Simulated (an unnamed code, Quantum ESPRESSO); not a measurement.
# Sr(100), 7 layers: vacuum level and surface dipole, part 2 of 6

Aim: the work function of each face of Sr(100), 7 layers, and how it moves with functional, pseudopotentials and boundary condition.

Quantum ESPRESSO 7.5; plane-wave DFT, PBE, GBRV ultrasoft pseudopotentials; cross-check by the unnamed code with PAW datasets.

So far. Step 2 (Relaxing the ions):  On the free atoms the largest force ends at 0.023 eV/Å.

**3. Self-consistent run**

One self-consistent run gives the Fermi level and the density from which pp.x builds the potential.

Contents of scf.in:

```
&control
  prefix = 'scf'
  outdir = './out'
  pseudo_dir = './pseudo'
  calculation = 'scf'
  tprnfor = .true.
/
&system
  ibrav = 0
  nat = 7
  ntyp = 1
  ecutwfc = 40
  ecutrho = 200
  occupations = 'smearing'
  smearing = 'mv'
  degauss = 0.02
/
&electrons
  conv_thr = 1e-07
  mixing_beta = 0.4
  electron_maxstep = 120
  mixing_mode = 'local-TF'
/
ATOMIC_SPECIES
  Sr  87.6200  sr_pbe_v1.uspp.F.UPF
CELL_PARAMETERS angstrom
  4.29920922961421 0.00000000000000 0.00000000000000
  0.00000000000000 4.29920922961421 0.00000000000000
  0.00000000000000 0.00000000000000 34.24000000000000
ATOMIC_POSITIONS crystal
  Sr  0.000000000000 0.000000000000 0.234857702000
  Sr  0.500000000000 0.500000000000 0.321549154700
  Sr  0.000000000000 0.000000000000 0.411214953300
  Sr  0.500000000000 0.500000000000 0.500000000000
  Sr  0.000000000000 0.000000000000 0.588785046700
  Sr  0.500000000000 0.500000000000 0.678450845300
  Sr  0.000000000000 0.000000000000 0.765142298000
K_POINTS automatic
  6 6 1 0 0 0
```

Command:

```
> OMP_NUM_THREADS=1 mpirun -n 4 pw.x -nk 2 -in scf.in > scf.out
```

The program printed:

```text
[banner, memory and clock lines left out]
Program PWSCF v.7.5 starts
[citation notice left out]

[...]
Message from routine setup:
[...]
bravais-lattice index     =            0
     lattice parameter (alat)  =       8.1243  a.u.
     unit-cell volume          =    4270.7831 (a.u.)^3
     number of atoms/cell      =            7
     number of atomic types    =            1
     number of electrons       =        70.00
     number of Kohn-Sham states=           42
     kinetic-energy cutoff     =      40.0000  Ry
     charge density cutoff     =     200.0000  Ry
     scf convergence threshold =      1.0E-07
     mixing beta               =       0.4000
     number of iterations used =            8  local-TF  mixing
     Exchange-correlation= SLA  PW   PBE  PBE
                           (   1   4   3   4   0   0   0)

[...]
PseudoPot. # 1 for Sr read from file:
     ./pseudo/sr_pbe_v1.uspp.F.UPF
     Pseudo is Ultrasoft + core correction, Zval = 10.0
     Generated by new atomic code, or converted to UPF format
     Using radial grid of  883 points,  6 beta functions with:
                l(1) =   0
                l(2) =   0
                l(3) =   1
                l(4) =   1
                l(5) =   2
                l(6) =   2
     Q(r) pseudized with  6 coefficients,  rinner =    1.400   1.400   1.400
                                                       1.400   1.400

     atomic species   valence    mass     pseudopotential
     Sr               10.00    87.62000     Sr( 1.00)

     16 Sym. Ops., with inversion, found

[...]
number of k points=    10  Marzari-Vanderbilt smearing, width (Ry)=  0.0200
[...]
Dense  grid:   203987 G-vectors     FFT dimensions: (  40,  40, 300)

     Smooth grid:   146161 G-vectors     FFT dimensions: (  36,  36, 270)

     Check: negative core charge=   -0.000001

     Initial potential from superposition of free atoms

     starting charge      69.7644, renormalised to      70.0000

     negative rho (up, down):  4.385E-01 0.000E+00
     Starting wfcs are   91 randomized atomic wfcs

     Self-consistent Calculation

     iteration #  1     ecut=    40.00 Ry     beta= 0.40
     Davidson diagonalization with overlap
     ethr =  1.00E-02,  avg # of iterations =  2.0

     negative rho (up, down):  4.397E-01 0.000E+00

     total energy              =    -491.01390615 Ry
     estimated scf accuracy    <       0.89697100 Ry

     iteration #  2     ecut=    40.00 Ry     beta= 0.40
[...]
negative rho (up, down):  4.454E-01 0.000E+00

[...]
total energy              =    -490.91498167 Ry
     estimated scf accuracy    <       0.57171444 Ry

     iteration #  3     ecut=    40.00 Ry     beta= 0.40
[...]
negative rho (up, down):  4.489E-01 0.000E+00

[...]
total energy              =    -490.95648189 Ry
     estimated scf accuracy    <       0.02749934 Ry

     iteration #  4     ecut=    40.00 Ry     beta= 0.40
[...]
negative rho (up, down):  4.548E-01 0.000E+00

[...]
total energy              =    -490.95893634 Ry
     estimated scf accuracy    <       0.01009221 Ry

     iteration #  5     ecut=    40.00 Ry     beta= 0.40
[...]
negative rho (up, down):  4.582E-01 0.000E+00

[...]
total energy              =    -490.95905648 Ry
     estimated scf accuracy    <       0.00427351 Ry

     iteration #  6     ecut=    40.00 Ry     beta= 0.40
[...]
negative rho (up, down):  4.563E-01 0.000E+00

[...]
total energy              =    -490.95881193 Ry
     estimated scf accuracy    <       0.00252665 Ry

[...]
iteration # 15     ecut=    40.00 Ry     beta= 0.40
[...]
negative rho (up, down):  4.564E-01 0.000E+00

[...]
total energy              =    -490.95888313 Ry
     estimated scf accuracy    <       0.00000084 Ry

     iteration # 16     ecut=    40.00 Ry     beta= 0.40
[...]
negative rho (up, down):  4.564E-01 0.000E+00

[...]
total energy              =    -490.95888312 Ry
     estimated scf accuracy    <       0.00000020 Ry

     iteration # 17     ecut=    40.00 Ry     beta= 0.40
[...]
negative rho (up, down):  4.564E-01 0.000E+00

[...]
total energy              =    -490.95888316 Ry
     estimated scf accuracy    <       0.00000016 Ry

     iteration # 18     ecut=    40.00 Ry     beta= 0.40
[...]
negative rho (up, down):  4.564E-01 0.000E+00

[...]
End of self-consistent calculation

          k = 0.0000 0.0000 0.0000 ( 18271 PWs)   bands (ev):

   -34.8984 -34.8984 -34.4218 -34.4207 -34.3916 -34.3393 -34.3393 -16.9177
   -16.9177 -16.7972 -16.7972 -16.7972 -16.7972 -16.4632 -16.4264 -16.3695
   -16.3695 -16.3567 -16.3567 -16.3540 -16.3155 -16.3155 -16.3146 -16.3024
   -16.2693 -16.2693 -16.2690 -16.2690  -1.3044  -1.0820  -0.7120  -0.1948
     0.4146   0.9957   1.4389   2.6263   2.6866   2.6893   2.7173   2.9165
     3.2552   3.3161

          k = 0.0000 0.1667 0.0000 ( 18227 PWs)   bands (ev):

   -34.8974 -34.8974 -34.4205 -34.4196 -34.3909 -34.3383 -34.3383 -16.9152
   -16.9152 -16.8213 -16.8213 -16.7951 -16.7951 -16.4548 -16.4319 -16.3967
   -16.3883 -16.3644 -16.3540 -16.3444 -16.3374 -16.3157 -16.3093 -16.3068
   -16.2911 -16.2881 -16.2681 -16.2679  -1.0188  -0.8046  -0.4471   0.0548
     0.6509   1.2307   1.6854   2.6033   2.6807   2.7904   2.8027   2.8665
     3.1572   3.2541

[...]
the Fermi energy is     2.2300 ev

!    total energy              =    -490.95888321 Ry
     estimated scf accuracy    <          5.8E-09 Ry
     smearing contrib. (-TS)   =      -0.00630205 Ry
     internal energy E=F+TS    =    -490.95258117 Ry

     The total energy is F=E-TS. E is the sum of the following terms:
     one-electron contribution =   -1666.19252477 Ry
     hartree contribution      =     832.12125291 Ry
     xc contribution           =    -126.75703611 Ry
     ewald contribution        =     469.87572681 Ry

     convergence has been achieved in  18 iterations

     negative rho (up, down):  4.564E-01 0.000E+00

     Forces acting on atoms (cartesian axes, Ry/au):

     atom    1 type  1   force =     0.00000000    0.00000000    0.00069401
     atom    2 type  1   force =     0.00000000    0.00000000    0.00088203
     atom    3 type  1   force =     0.00000000    0.00000000   -0.00076783
     atom    4 type  1   force =     0.00000000    0.00000000    0.00000000
     atom    5 type  1   force =     0.00000000    0.00000000    0.00076783
     atom    6 type  1   force =     0.00000000    0.00000000   -0.00088203
     atom    7 type  1   force =     0.00000000    0.00000000   -0.00069401

     Total force =     0.001923     Total SCF correction =     0.000191

[...]
```

Read from the output:

* Fermi energy: 2.23 eV

The run needed 18 iterations to bring the estimated error under 1e-07 Ry; the largest force on any atom, held or free, is 0.02 eV/Å.

**4. Potential by pp.x**

plot_num = 11 writes the bare and Hartree potential. It leaves out exchange and correlation, which fade slowly, so it flattens close to the surface.

Contents of pot.in:

```
&inputpp
  prefix = 'scf'
  outdir = './out'
  filplot = 'pot.dat'
  plot_num = 11
/
```

Command:

```
> OMP_NUM_THREADS=1 mpirun -n 4 pp.x -in pot.in > pot.out
```

The program printed:

```text
[banner, memory and clock lines left out]
Program POST-PROC v.7.5 starts

          URL

     ./out/scf.save/

     IMPORTANT: XC functional enforced from input :
     Exchange-correlation= PBE
                           (   1   4   3   4   0   0   0)
     Any further DFT definition will be discarded
     Please, verify this is what you really want

     Check: negative core charge=   -0.000001

     negative rho (up, down):  4.564E-01 0.000E+00

     Calling punch_plot, plot_num =  11
     Writing data to file  pot.dat
     Message from routine chdens:
     namelist plot not found or invalid, exiting
```

Read from the output:

| Item | Value |
| --- | --- |
| work function of the upper face | 2.520 eV |
| slope of the potential above | 0.004062 eV/Å |
| upper vacuum line continued to the top atoms, over the Fermi level | 2.498 eV |
| work function of the lower face | 2.520 eV |
| slope of the potential below | -0.002634 eV/Å |
| lower vacuum line continued to the bottom atoms, over the Fermi level | 2.506 eV |

The potential energy, planar mean oscillates, so the rows of the table below give means over windows of 2.97 Å about each position, cut where the curve ends. Its maxima inside the range that stand out by 2 % of the span (Å: eV): 9.6: 0.614, 12.6: 0.780, 15.6: 0.743, 18.6: 0.743, 21.7: 0.780, 24.7: 0.614. Its minima: 8.0: -12.5, 11.0: -12.1, 14.0: -12.2, 17.1: -12.3, 20.2: -12.2, 23.3: -12.1, 26.3: -12.5.

Electrostatic potential energy of an electron; zero at the Fermi level. Table of potential energy, planar mean by z; means over each step:

| z (Å) | potential energy, planar mean (eV) |
| --- | --- |
| 1.49 | 2.52 |
| 4.46 | 2.41 |
| 7.42 | -4.01 |
| 10.39 | -4.11 |
| 13.36 | -4.04 |
| 16.33 | -4.04 |
| 19.30 | -4.02 |
| 22.27 | -3.90 |
| 25.24 | -4.26 |
| 28.21 | 0.988 |
| 31.18 | 2.51 |

Electrostatic potential energy in the ca plane at fractional y = 0.000, with atoms of Sr within 0.2 Å of it. With pseudopotentials it is smooth inside the atoms' cores, unlike the true potential.

Values in eV, 6 rows by 16 columns, each cell a mean:
```
 -2   3   3  -1 -40 -54  -4   3   3  -1 -38 -56  -6   1   2   2
  1   2   2   1  -6  -8   0   2   2   1  -5  -8  -1   2   2   2
  2   2   2   2   1   1   2   2   2   2   1   0   1   2   2   3
  2   2   2   2   0   0   2   2   2   2   0  -1   1   2   2   3
  0   3   3   1 -12 -17  -1   2   3   1 -11 -18  -2   2   2   2
 -3   3   3  -1 -50 -66  -5   3   3  -1 -48 -69  -7   1   2   2
```
Columns run along c (16.0 Å, from fractional 0.44 to 0.91 of the cell; values clipped at the 3rd and 97th percentile), rows up along a (4.3 Å). Atoms in or near the plane, at fractional coordinates: Sr at (0.59, 0.00), Sr at (0.77, 0.00).

A straight line through the vacuum has a slope of 4 meV/Å; the tail of the density may enter that fit.

**5. Planar and running averages**

A running mean over one period damps the atomic wiggles and leaves the mean of this pseudopotential's potential.

Contents of avg.in:

```
1
pot.dat
1.0
451
3
5.7447674189
```

Command:

```
> OMP_NUM_THREADS=1 average.x < avg.in > avg.out
```

The program printed:

```text
[banner, memory and clock lines left out]
Program AVERAGE v.7.5 starts

          URL

     Reading header from file  pot.dat
     Reading data from file  pot.dat
     Output written to file avg.dat

[...]
```

Numbers from this step:

* average.x's running mean inside the slab, on the run's own zero: -1.755 eV
* mean potential by an exact Fourier window inside the slab, on the run's own zero: -1.755 eV

The potential energy (planar mean) oscillates, so the rows of the table below give means over windows of 3.04 Å about each position, cut where the curve ends. Its maxima inside the range that stand out by 2 % of the span (Å: eV): 9.6: 0.620, 12.5: 0.780, 15.6: 0.743, 18.7: 0.743, 21.7: 0.780, 24.7: 0.620. Its minima: 8.0: -12.6, 11.0: -12.2, 14.0: -12.2, 17.2: -12.2, 20.2: -12.2, 23.2: -12.2, 26.2: -12.6.

Electrostatic potential energy of an electron; zero at the Fermi level; window 3.0400 Å. The potential energy by z; means over each step:

| z (Å) | planar mean (eV) | running mean (eV) |
| --- | --- | --- |
| 1.52 | 2.52 | 2.52 |
| 4.56 | 2.39 | 2.19 |
| 7.60 | -4.06 | -3.21 |
| 10.64 | -4.01 | -4.09 |
| 13.68 | -4.00 | -3.97 |
| 16.72 | -4.00 | -4.00 |
| 19.76 | -4.01 | -4.00 |
| 22.80 | -3.96 | -3.97 |
| 25.84 | -4.24 | -4.10 |
| 28.88 | 2.01 | 1.28 |
| 31.92 | 2.52 | 2.52 |

Where the running mean is not flat inside, average.x's window, rounded to the grid, doesn't match the spacings there.

**6. Valence density**

plot_num = 0 writes the valence density.

Contents of rho.in:

```
&inputpp
  prefix = 'scf'
  outdir = './out'
  filplot = 'rho.dat'
  plot_num = 0
/
```

Command:

```
> OMP_NUM_THREADS=1 mpirun -n 4 pp.x -in rho.in > rho.out
```

The program printed:

```text
[banner, memory and clock lines left out]
Program POST-PROC v.7.5 starts

          URL

     ./out/scf.save/

     IMPORTANT: XC functional enforced from input :
     Exchange-correlation= PBE
                           (   1   4   3   4   0   0   0)
     Any further DFT definition will be discarded
     Please, verify this is what you really want

     Check: negative core charge=   -0.000001

     negative rho (up, down):  4.564E-01 0.000E+00

     Calling punch_plot, plot_num =   0
     Writing data to file  rho.dat
     Message from routine chdens:
     namelist plot not found or invalid, exiting
```

This step gave:

```
electrons by integration : 70.00 e
```

The valence density, planar mean oscillates, so the rows of the table below give means over windows of 1 Å about each position, cut where the curve ends. Its maxima inside the range that stand out by 2 % of the span (Å: e/Å³): 7.8: 0.338, 8.3: 0.340, 10.7: 0.340, 11.3: 0.339, 13.8: 0.340, 14.3: 0.338, 16.9: 0.340, 17.3: 0.340, 20.0: 0.338, 20.4: 0.340, 22.9: 0.339, 23.5: 0.340, 25.9: 0.340, 26.5: 0.338. Its minima: 8.0: 0.327, 9.5: 0.0488, 11.0: 0.328, 12.6: 0.0434, 14.0: 0.327, 15.6: 0.0450, 17.1: 0.326, 18.6: 0.0450, 20.2: 0.327, 21.7: 0.0434, 23.3: 0.328, 24.8: 0.0488, 26.3: 0.327.

Mean over planes. Valence density, planar mean against z; means over each step:

z (Å), valence density, planar mean (e/Å³) and a bar:
```
        2      0.000 
        3      0.000 
        4      0.000 
        5      0.002 
        6      0.010 #
        7      0.085 ########
        8      0.322 ##############################
        9      0.120 ###########
       10      0.107 ##########
       11      0.325 ##############################
       12      0.109 ##########
       13      0.090 ########
       14      0.321 ##############################
       15      0.127 ############
       16      0.084 ########
       17      0.317 #############################
       18      0.138 #############
       19      0.077 #######
       20      0.313 #############################
       21      0.148 ##############
       22      0.067 ######
       23      0.302 ############################
       24      0.171 ################
       25      0.075 #######
       26      0.307 ############################
       27      0.151 ##############
       28      0.014 #
       29      0.003 
       30      0.001 
       31      0.000 
       32      0.000
```

Valence density in the ca plane at fractional y = 0.000, with atoms of Sr within 0.2 Å of it. It is the smooth field of the valence electrons, not physical close to the nuclei.

Values in e/Å³, 6 rows by 16 columns, each cell a mean:
```
0.1 0.0 0.0 0.1 1.3 1.6 0.1 0.0 0.0 0.1 1.3 1.6 0.2 0.0 0.0 0.0
0.0 0.0 0.0 0.0 0.2 0.3 0.1 0.0 0.0 0.0 0.2 0.3 0.0 0.0 0.0 0.0
0.0 0.0 0.0 0.0 0.0 0.0 0.0 0.0 0.0 0.0 0.0 0.0 0.0 0.0 0.0 0.0
0.0 0.0 0.0 0.0 0.1 0.1 0.0 0.0 0.0 0.0 0.1 0.1 0.0 0.0 0.0 0.0
0.1 0.0 0.0 0.0 0.4 0.6 0.1 0.0 0.0 0.1 0.4 0.6 0.1 0.0 0.0 0.0
0.1 0.0 0.0 0.1 1.4 1.4 0.2 0.0 0.0 0.1 1.4 1.4 0.2 0.0 0.0 0.0
```
Columns run along c (16.0 Å, from fractional 0.44 to 0.91 of the cell), rows up along a (4.3 Å). Atoms in or near the plane, at fractional coordinates: Sr at (0.59, 0.00), Sr at (0.77, 0.00).

The density integrates to 70.000 electrons, as the 70 of the input ask.

(Continued in part 3 of 6.)

[Logs are printed without paths, hosts, clocks, repeated set-up lines and the standing remarks that a program may print on its own settings, such as how far it seeks lower states.]

[Hosts, paths, dates, database ids (printed as entryN), source tags and the programs' standing remarks are cut or masked in the printed files.]

[Maps of the electrostatic potential energy from the unnamed code leave out the sawtooth potential of an applied field or a dipole correction, so their vacuum need not be flat; planar profiles and work functions include it.]
